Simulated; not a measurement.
# Wurtzite SiC, size series (72 atoms): cheaper and dearer calculations compared, part 2 of 3

One fixed geometry of wurtzite SiC, size series (72 atoms) is solved on a ladder of settings. A setting counts as converged where the r.m.s. difference of forces stays under 1 % of the r.m.s. force.

Kohn-Sham DFT, PBE, PAW (set soft_2), plane waves.

The cell: 36 Si and 36 C. Only the Γ point is sampled in the main run, in a cell whose shortest periodic width is 8 Å.

So far. Step 4 (Dispersion D3(BJ)+ATM): Forces differ from the reference by 11 meV/Å r.m.s., 0.41 % of their size; the pressure by -4.0 GPa. Step 5 (Accuracy high): Forces differ from the reference by 0.011 meV/Å r.m.s., 4.0e-4 % of their size, well within a tolerance of 1 %.

### Step 6. K-mesh 2×2×2

A denser mesh tests the sampling of the Brillouin zone.

input.yaml

```yaml
crystal:
  lattice:
    - [9.228, 0.0, 0.0]
    - [-4.614, 7.99168, 0.0]
    - [0.0, 0.0, 10.096]
  atoms:
    [... the 72 atom lines of step 2 ...]
kpoints:
  mp_grid: { grid: [2, 2, 2] }
hamiltonian:
  xc: pbe
scf:
  occupations: { method: fixed }
output:
  forces: true
  stress: true
  populations: intrinsic
  dos:
    method: { smearing: { sigma: 0.15 } }
    de: 0.1
    projected: { site_lists: { C: [C], Si: [Si] } }
  eigenvalues: true
```

On the command line:

```bash
$ dft run input.yaml --threads 4 --pin off --max-ram 8192MiB --backend cpu --events-out ev --progress --plain --runs-dir out
```

Numbers of over 12 decimals in the logs are rounded to 6 here.

The log of the run:

```text
[...]
Crystal: 72 atoms, lattice volume = 744.552 Å³
Basis set: ecut = 420 eV, 14493 PW (Γ), exchange–correlation on 128×128×144 points (8 copies of the dense FFT grid, shifted against one another)
Bands: 216, of which v1, the nominal top of the filled ones, is band 144 counted from 1 (143 counted from 0)
Symmetry: 1 space group operations
[...]
k-points: 8
[...]
SCF iter   1: F=—  HF=-31917.436439 eV  |F-HF|=—  |Δ(HF+E_count)|=         —  Δρ=3.06e-3  dr2=8.44e-2  ethr=1.77e-3  ⟨swp⟩=5.0  Hψ=6459  notcnv=0  defer=555
[...]
SCF iter   7: F=—  HF=-31917.429731 eV  |F-HF|=—  |Δ(HF+E_count)|=   2.13e-7  Δρ=3.45e-6  dr2=1.08e-7  ethr=3.70e-10  ⟨swp⟩=2.0  Hψ=2291  notcnv=0  defer=532
SCF iter   8: F=-31917.429731 eV  HF=-31917.429731 eV  |F-HF|=2.84e-9  |Δ(HF+E_count)|=   3.18e-8  Δρ=7.59e-7  dr2=4.65e-9  ethr=3.47e-11  ⟨swp⟩=14.4  Hψ=10803  notcnv=0
SCF 1 converged in 8 iterations: F = -31917.429731 eV  dr2 = 4.65e-9
[...]
SCF converged after 8 iterations
Free energy (F): -31917.429731 eV
[...]
Internal energy: -31917.429731 eV  (E = F + TS)
E sigma→0 (E₀):  -31917.429731 eV
Fermi energy:    10.059700 eV
[...]
Σ components = -31917.429731   (vs F -31917.429731, Δ=0.00e0)
--- Forces (eV/Å), atoms counted from 1 ---
  atom   1  Si    -3.21334069     0.53391845    -0.80776897
  atom   2  C      5.20622671    -2.68256095     1.49414452
  atom   3  Si     0.40184236    -0.34980545    -1.26994424
  atom   4  C     -0.80311926    -0.65563417     0.98674959
[...]
atom  72  C     -2.26877295    -0.99203394    -0.63914074
  max |Σ_I F_I| component: 1.47e-5 eV/Å
--- Stress (GPa, compression-positive) ---
        9.470186       0.206226       0.505733
        0.206226      14.066379       1.023382
        0.505733       1.023381       8.170554
  P = ⅓ Tr σ = 10.5690 GPa (105.690 kbar)
--- Band table (eV; the first three rows and the last of 8) ---
[...]
--- intrinsic populations: 72 sites ---
  site symbol       q [e]
     0     Si      2.9213
     1      C      5.0928
     2     Si      2.8879
[...]
71      C      5.1140
  spilling = 0.000000 (of n_electrons = 288.000000)
```

It took 41 s on 4 threads of Arm Neoverse V2, shared host; peak memory 3.9 GiB; 2.7 min of CPU time.

Forces differ from the reference by 131 meV/Å r.m.s., 5.0 % of their size, far over a tolerance of 1 %; the energy by -123 meV/atom, the pressure by -0.76 GPa and the gap by +0.074 eV. It took 41 s and 8 cycles; the reference's time can't be set against it, since the two runs asked for unlike analyses. This is the tighter run, so the reference isn't converged in this setting (nor is this run shown to be).

### Step 7. Cutoff 500 eV

The basis is enlarged, to see how much basis error the reference still holds. It goes from 420 to 500 eV.

input.yaml, the sections that differ from step 6:

```yaml
kpoints:
  mp_grid: { grid: [1, 1, 1] }
output:
  forces: true
  stress: true
  populations: true
  dos:
    method: { smearing: { sigma: 0.08 } }
    de: 0.1
    projected: { site_lists: { C: [C], Si: [Si] } }
  eigenvalues: true
basis:
  ecutwfc: "500 eV"
# crystal, hamiltonian, scf: as in step 6
```

The log of the run:

```text
[...]
Crystal: 72 atoms, lattice volume = 744.552 Å³
Basis set: ecut = 500 eV, 18925 PW (Γ), exchange–correlation on 144×144×150 points (8 copies of the dense FFT grid, shifted against one another)
Bands: 216, of which v1, the nominal top of the filled ones, is band 144 counted from 1 (143 counted from 0)
Symmetry: 1 space group operations
[...]
k-points: 1
[...]
SCF iter   1: F=—  HF=-31908.738758 eV  |F-HF|=—  |Δ(HF+E_count)|=         —  Δρ=7.38e-3  dr2=3.84e-1  ethr=1.77e-3  ⟨swp⟩=5.0  Hψ=807  notcnv=0  defer=70
[...]
SCF iter   7: F=—  HF=-31908.661550 eV  |F-HF|=—  |Δ(HF+E_count)|=   1.38e-6  Δρ=4.59e-6  dr2=1.88e-7  ethr=7.57e-10  ⟨swp⟩=2.0  Hψ=292  notcnv=0  defer=69
SCF iter   8: F=-31908.661550 eV  HF=-31908.661550 eV  |F-HF|=5.58e-9  |Δ(HF+E_count)|=   5.37e-8  Δρ=1.57e-6  dr2=2.07e-8  ethr=3.47e-11  ⟨swp⟩=16.0  Hψ=1388  notcnv=0
SCF 1 converged in 8 iterations: F = -31908.661550 eV  dr2 = 2.07e-8
[...]
SCF converged after 8 iterations
Free energy (F): -31908.661550 eV
[...]
Internal energy: -31908.661550 eV  (E = F + TS)
E sigma→0 (E₀):  -31908.661550 eV
Fermi energy:    10.145646 eV
[...]
Σ components = -31908.661550   (vs F -31908.661550, Δ=0.00e0)
--- Forces (eV/Å), atoms counted from 1 ---
  atom   1  Si    -3.39580294     0.41030618    -0.67775408
  atom   2  C      5.35515094    -2.53352714     1.30666827
  atom   3  Si     0.39651697    -0.33448165    -1.04552074
  atom   4  C     -0.68202859    -0.69832735     0.88235567
[...]
atom  72  C     -2.26083370    -1.01955272    -0.73633934
  max |Σ_I F_I| component: 8.05e-5 eV/Å
--- Stress (GPa, compression-positive) ---
       11.524098       0.164760       0.428925
        0.164759      15.705583       0.984428
        0.428924       0.984426       6.756248
  P = ⅓ Tr σ = 11.3286 GPa (113.286 kbar)
--- Band table (eV) ---
[...]
--- Löwdin populations: 72 sites ---
  site symbol       q [e]
     0     Si      2.8831
     1      C      5.0463
     2     Si      2.8488
[...]
71      C      5.0712
  spilling = 0.010763 (of n_electrons = 288.000000)
```

Elapsed: 5.9 s, on 4 threads; peak memory 0.97 GiB; 22 s of CPU time.

Forces differ from the reference by 0.65 meV/Å r.m.s., 0.025 % of their size, well within a tolerance of 1 %; the energy by -1.4 meV/atom.

### Step 8. Norm-conserving potentials (1116 eV)

Another set of potentials is tried, to see how much of the result hangs on them. Both sets freeze the same number of core electrons. Besides, the cutoff goes from 420 to 1116 eV.

This step: Kohn-Sham DFT, PBE, norm-conserving pseudopotentials, plane waves.

input.yaml, the sections that differ from step 7:

```yaml
hamiltonian:
  xc: pbe
  pseudopotentials: { kind: nc }
output:
  forces: true
  stress: true
  populations: intrinsic
  dos:
    method: { smearing: { sigma: 0.1 } }
    de: 0.1
    projected: { site_lists: { C: [C], Si: [Si] } }
  eigenvalues: true
# crystal, kpoints, scf: as in step 7
# basis: removed
```

The log of the run:

```text
[...]
Crystal: 72 atoms, lattice volume = 744.552 Å³
Basis set: ecut = 1115.666836 eV, 63109 PW (Γ), exchange–correlation on 216×216×240 points (8 copies of the dense FFT grid, shifted against one another)
Bands: 216, of which v1, the nominal top of the filled ones, is band 144 counted from 1 (143 counted from 0)
Symmetry: 1 space group operations
[...]
k-points: 1
[...]
SCF iter   1: F=—  HF=-10099.696201 eV  |F-HF|=—  |Δ(HF+E_count)|=         —  Δρ=1.52e-1  dr2=2.09e2  ethr=3.10e-3  ⟨swp⟩=5.0  Hψ=814  notcnv=0  defer=69
[...]
SCF iter   9: F=—  HF=-10034.808277 eV  |F-HF|=—  |Δ(HF+E_count)|=   2.98e-6  Δρ=7.13e-6  dr2=4.11e-7  ethr=1.42e-9  ⟨swp⟩=2.0  Hψ=292  notcnv=0  defer=70
SCF iter  10: F=-10034.808277 eV  HF=-10034.808277 eV  |F-HF|=2.73e-8  |Δ(HF+E_count)|=   2.54e-7  Δρ=2.79e-6  dr2=7.07e-8  ethr=3.47e-11  ⟨swp⟩=19.0  Hψ=1782  notcnv=0
SCF 1 converged in 10 iterations: F = -10034.808277 eV  dr2 = 7.07e-8
SCF converged after 10 iterations
Free energy (F): -10034.808277 eV
[...]
Internal energy: -10034.808277 eV  (E = F + TS)
E sigma→0 (E₀):  -10034.808277 eV
Fermi energy:    10.165593 eV
[...]
Σ components = -10034.808277   (vs F -10034.808277, Δ=0.00e0)
--- Forces (eV/Å), atoms counted from 1 ---
  atom   1  Si    -3.40715883     0.42554529    -0.67709355
  atom   2  C      5.36751179    -2.55456481     1.31531969
  atom   3  Si     0.40442304    -0.33411622    -1.05282115
  atom   4  C     -0.69656338    -0.70018973     0.87780575
[...]
atom  72  C     -2.27550993    -1.02640007    -0.73645892
  max |Σ_I F_I| component: 5.17e-5 eV/Å
--- Stress (GPa, compression-positive) ---
       11.657097       0.171737       0.418469
        0.171737      15.914626       0.992264
        0.418469       0.992264       6.932319
  P = ⅓ Tr σ = 11.5013 GPa (115.013 kbar)
--- Band table (eV) ---
[...]
--- intrinsic populations: 72 sites ---
  site symbol       q [e]
     0     Si      2.8729
     1      C      5.1446
     2     Si      2.8387
[...]
71      C      5.1694
  spilling = -0.000000 (of n_electrons = 288.000000)
```

Wall time 20 s (4 threads); peak memory 2.4 GiB.

Forces differ from the reference by 16 meV/Å r.m.s., 0.60 % of their size; the pressure by +0.17 GPa and the gap by -0.0096 eV. It took 20 s and 10 cycles; the reference's time can't be set against it, since the two runs asked for unlike analyses.

### Step 9. A changed input

A doubtful change is made on purpose, to see how the program answers.

This step: Kohn-Sham DFT, PBE, PAW (set soft_2), localised support functions (low), truncated density matrix.

input.yaml, the sections that differ from step 8:

```yaml
hamiltonian:
  xc: pbe
scf:
  occupations: { method: fixed }
  eigensolver:
    kind:
      support_functions: { accuracy: low, density_matrix: { truncated: {} } }
  max_iter: 75
output:
  forces: true
  eigenvalues: true
  populations: true
# crystal, kpoints: as in step 8
```

The log of the run:

```text
Error: 2 input errors — fix all and re-run
  1. scf.eigensolver.kind.support_functions.density_matrix.truncated with output.eigenvalues: true / output.band_residual_tolerance — output.eigenvalues: true solves for levels over bands that are not computed with a truncated density matrix; leave output.eigenvalues out, or use density_matrix: full
  2. scf.eigensolver.kind.support_functions.density_matrix.truncated with output.populations / output.dos.projected / output.hubbard — populations and occupation matrices are of bands that are not computed with a truncated density matrix; use density_matrix: full
```

Elapsed: 0.02 s, on 4 threads; peak memory 0.032 GiB.

The run ended with an error.

The program's message: “Error: 2 input errors — fix all and re-run”

The fault in the input: levels asked of a truncated density matrix (support_functions.accuracy = "low" and support_functions.density_matrix.truncated = {}). The fix is to ask for no levels or populations, or keep the full density matrix.

### Step 10. Cost against change

Differences are against the plane-wave reference (Kohn-Sham DFT, PBE, PAW (set soft_2), plane waves), whose r.m.s. force component is 2.61 eV/Å. Energies are set beside the reference only for runs with its functional, potentials and electron count. The program adds a Pulay correction for the finite basis to its stress, so pressure follows the cutoff otherwise than in a code without one. Times are for 4 threads of Arm Neoverse V2, shared host. The reference's time includes ELF and grids, which some other runs skip.

| run | Δ force, r.m.s. (meV/Å) | share of r.m.s. force (%) | Δ energy (meV/atom) | Δ pressure (GPa) | Δ gap (eV) | cycles | time | host memory (GiB) |
| --- | --- | --- | --- | --- | --- | --- | --- | --- |
| reference | - | - | - | - | - | 8 | 5.3 s | 0.82 |
| functional r2SCAN (500 eV) | 85.5 | 3.27 | - | -3.45 | 0.330 | 8 | 17 s | 2.1 |
| dispersion D3(BJ)+ATM | 10.6 | 0.406 | - | -4.05 | 0 | 8 | 6 s | 0.82 |
| accuracy high | 0.011 | 4.0e-4 | 0 | 0 | 0 | 10 | 5.7 s | 0.89 |
| k-mesh 2×2×2 | 131 | 5.01 | -123 | -0.759 | 0.0739 | 8 | 41 s | 3.9 |
| cutoff 500 eV | 0.647 | 0.0248 | -1.44 | 7.0e-4 | 0 | 8 | 5.9 s | 0.97 |
| norm-conserving potentials (1116 eV) | 15.7 | 0.600 | - | 0.173 | -0.0096 | 10 | 20 s | 2.4 |

### Step 11. The reference in detail

With the settings judged, the reference run is read for its physics.

Neighbours are counted within 2.28 Å (C-Si), cutoffs set anew for this text.

Length of the force by element and coordination:

| element | coordination | atoms | mean length of the force (eV/Å) | spread | least | most |
| --- | --- | --- | --- | --- | --- | --- |
| C | all | 36 | 3.68 | 2.30 | 0.875 | 12.1 |
| C | 3 | 1 | 6.16 | 0 | 6.16 | 6.16 |
| C | 4 | 35 | 3.61 | 2.30 | 0.875 | 12.1 |
| Si | all | 36 | 4.19 | 2.14 | 0.647 | 11.2 |
| Si | 3 | 1 | 3.20 | 0 | 3.20 | 3.20 |
| Si | 4 | 35 | 4.22 | 2.17 | 0.647 | 11.2 |

Löwdin charges by element and coordination (they lack the spilled electrons, 0.043 e an atom on average):

| element | coordination | atoms | mean charge (e) | spread | least | most |
| --- | --- | --- | --- | --- | --- | --- |
| C | all | 36 | -1.02 | 0.0388 | -1.09 | -0.912 |
| C | 3 | 1 | -0.963 | 0 | -0.963 | -0.963 |
| C | 4 | 35 | -1.02 | 0.0383 | -1.09 | -0.912 |
| Si | all | 36 | 1.10 | 0.0459 | 0.994 | 1.16 |
| Si | 3 | 1 | 1.00 | 0 | 1.00 | 1.00 |
| Si | 4 | 35 | 1.10 | 0.0433 | 0.994 | 1.16 |

Density of states as counts of states in windows of 1 eV (from the Fermi level), total and the larger projections:

| from (eV) | to (eV) | total | C p | Si p | Si s | C s |
| --- | --- | --- | --- | --- | --- | --- |
| -10 | -9 | 2.0 | 0.9 | 0.6 | 0.4 | 0.1 |
| -9 | -8 | 14.4 | 7.4 | 1.7 | 4.9 | 0.4 |
| -8 | -7 | 24.2 | 11.9 | 5.2 | 4.9 | 2.1 |
| -7 | -6 | 33.4 | 16.9 | 9.4 | 4.0 | 2.8 |
| -6 | -5 | 11.8 | 6.6 | 3.2 | 0.9 | 1.0 |
| -5 | -4 | 20.2 | 12.2 | 5.1 | 1.1 | 1.5 |
| -4 | -3 | 34.3 | 22.6 | 9.8 | 0.7 | 0.8 |
| -3 | -2 | 34.5 | 23.9 | 9.1 | 0.6 | 0.4 |
| -2 | -1 | 25.5 | 19.0 | 5.5 | 0.3 | 0.2 |
| -1 | 0 | 14.3 | 11.9 | 1.8 | 0.1 | 0.1 |
| 0 | 1 | 1.4 | 1.3 | 0.1 | 0.0 | 0.0 |
| 1 | 2 | 4.0 | 0.9 | 2.2 | 0.1 | 0.1 |
| 2 | 3 | 19.6 | 2.0 | 8.6 | 3.2 | 3.0 |
| 3 | 4 | 21.6 | 2.5 | 9.5 | 2.5 | 3.7 |
| 4 | 5 | 20.3 | 3.3 | 7.6 | 2.6 | 3.0 |

The curve was stored every 0.100 eV, coarse against its broadening of 0.08 eV, so these counts are rough.

With fixed occupations the program's Fermi level is the highest filled level; weight inside the gap is the broadening of levels at its edges.

Between -17 and -10 eV lie 72 more states.

The levels nearest the highest filled one (over half full), pooled over k-points and spins:

| level less the highest filled one (eV) | occupation |
| --- | --- |
| -0.867 | 2 |
| -0.779 | 2 |
| -0.332 | 2 |
| -0.295 | 2 |
| -0.225 | 2 |
| 0 | 2 |
| 1.34 | 0 |
| 1.53 | 0 |
| 2.22 | 0 |
| 2.36 | 0 |
| 2.48 | 0 |
| 2.60 | 0 |

Valence density in the ac plane at fractional y = 0.004, with atoms of Si and C within 0.2 Å of it. It is the smooth field of the valence electrons, not physical close to the nuclei.

Ten even steps from '0' (0.1 e/Å³) to '9' (1.9 e/Å³), each cell a mean:
```
00100010001111110001100011
32100001232100012321000012
54100013564100014652000024
96310014897310137985100147
98410024898421248996211258
65311113454311135653100135
11110001111110111111000011
00000000000000000000000000
00000000000000000000000000
00000110000001111001111100
01111111011111221012211111
00111110001101120011111110
00100010011000110011000110
22100012331000012221000012
53100014663100013431000024
86310136995200125763100137
98521137996211148996211259
76311123543211236774211246
21100001111100112221100112
00000000000000000000000000
00000000000011100000011000
00110000000122210001111110
01211111011233321011222221
00111111001222220001111210
```
Columns run along a (9.2 Å), rows up along c (10.1 Å). Atoms in or near the plane, at fractional coordinates: Si at (0.01, 0.00), C at (0.01, 0.31), Si at (0.00, 0.49), C at (0.00, 0.81), Si at (0.33, 0.99), C at (0.34, 0.32), Si at (0.31, 0.50), C at (0.35, 0.82), Si at (0.66, 0.99), C at (0.67, 0.30), Si at (0.67, 0.50), C at (0.67, 0.81).

ELF in the ac plane at fractional y = 0.004, with atoms of Si and C within 0.2 Å of it. It is the smooth field of the valence electrons, not physical close to the nuclei.

Ten even steps from '_' (0.06) to '@' (0.88), each cell a mean:
```
::::--==--==++::::::::====++++--..::..::==--====--::
@@%%**::__..==**%%%%**--..__..==**%%##++::____::++%%
@@@@##--____++%%@@@@@@**::__::**@@@@@@%%==____--##@@
==##%%++..::**##++--##%%++::==####==++%%**::::**%%++
__**@@##--==%%%%--..**@@##==**@@**..--%%%%--==%%%%==
**%%@@%%==**%%@@##**%%@@##--++@@%%**##%%##----##%%##
++####++--==++**++++****==::--++**++++==--..::--==++
....::::::::....____....::--::....______..::::..____
____..::--::..________..::====::..____..--====::..__
..::--========--::::----==++****--..--++********++--
..--++**++****--..--****++**%%%%==..==%%%%####%%##--
::::++**++**++::::::++**++**%%%%--..--##%%**##%%**::
--::====------::------==::--++++::::--++++--==++==::
%%##++::__..++%%@@@@##--____::++##%%%%++::____--**##
@@@@**--__::**@@@@@@%%++..__::**@@@@@@##--____==%%@@
==####++::==##**--==%%##==::==####++**%%**::::**%%**
__++@@##--**@@##::--%%@@**==##@@++__--%%%%====%%@@==
++%%@@##--++%%%%####@@%%++==##@@%%++**@@@@====%%@@##
++**++==::--==++====++==--::++**********++::::++****
........::....________::====--..........::----::....
____..::--::..______..--++**==::______..--++**==..__
..--++++++==--::..::--++**####++::..::--++**##**++::
__--####******==..::**%%%%%%%%%%--..::**####%%%%%%--
::::++##**####--::..==%%%%%%@@##::....++######%%##::
```
Columns run along a (9.2 Å), rows up along c (10.1 Å). Atoms in or near the plane, at fractional coordinates: Si at (0.01, 0.00), C at (0.01, 0.31), Si at (0.00, 0.49), C at (0.00, 0.81), Si at (0.33, 0.99), C at (0.34, 0.32), Si at (0.31, 0.50), C at (0.35, 0.82), Si at (0.66, 0.99), C at (0.67, 0.30), Si at (0.67, 0.50), C at (0.67, 0.81).

Mean Löwdin charges: C -1.02, Si +1.10 e (they miss 1.1 % of the electrons, so they add up to more than the cell's charge). The largest share in the top eV of filled states is C p (86 % of the projected weight), and in the lowest eV of empty states Si p (58 % of the projected weight).

[end of part 2 of 3]

[Logs are printed without paths, hosts, clocks, repeated set-up lines and the standing remarks that a program may print on its own settings, such as how far it seeks lower states.]

[Hosts, paths, dates, database ids (printed as entryN), source tags and the programs' standing remarks are cut or masked in the printed files.]
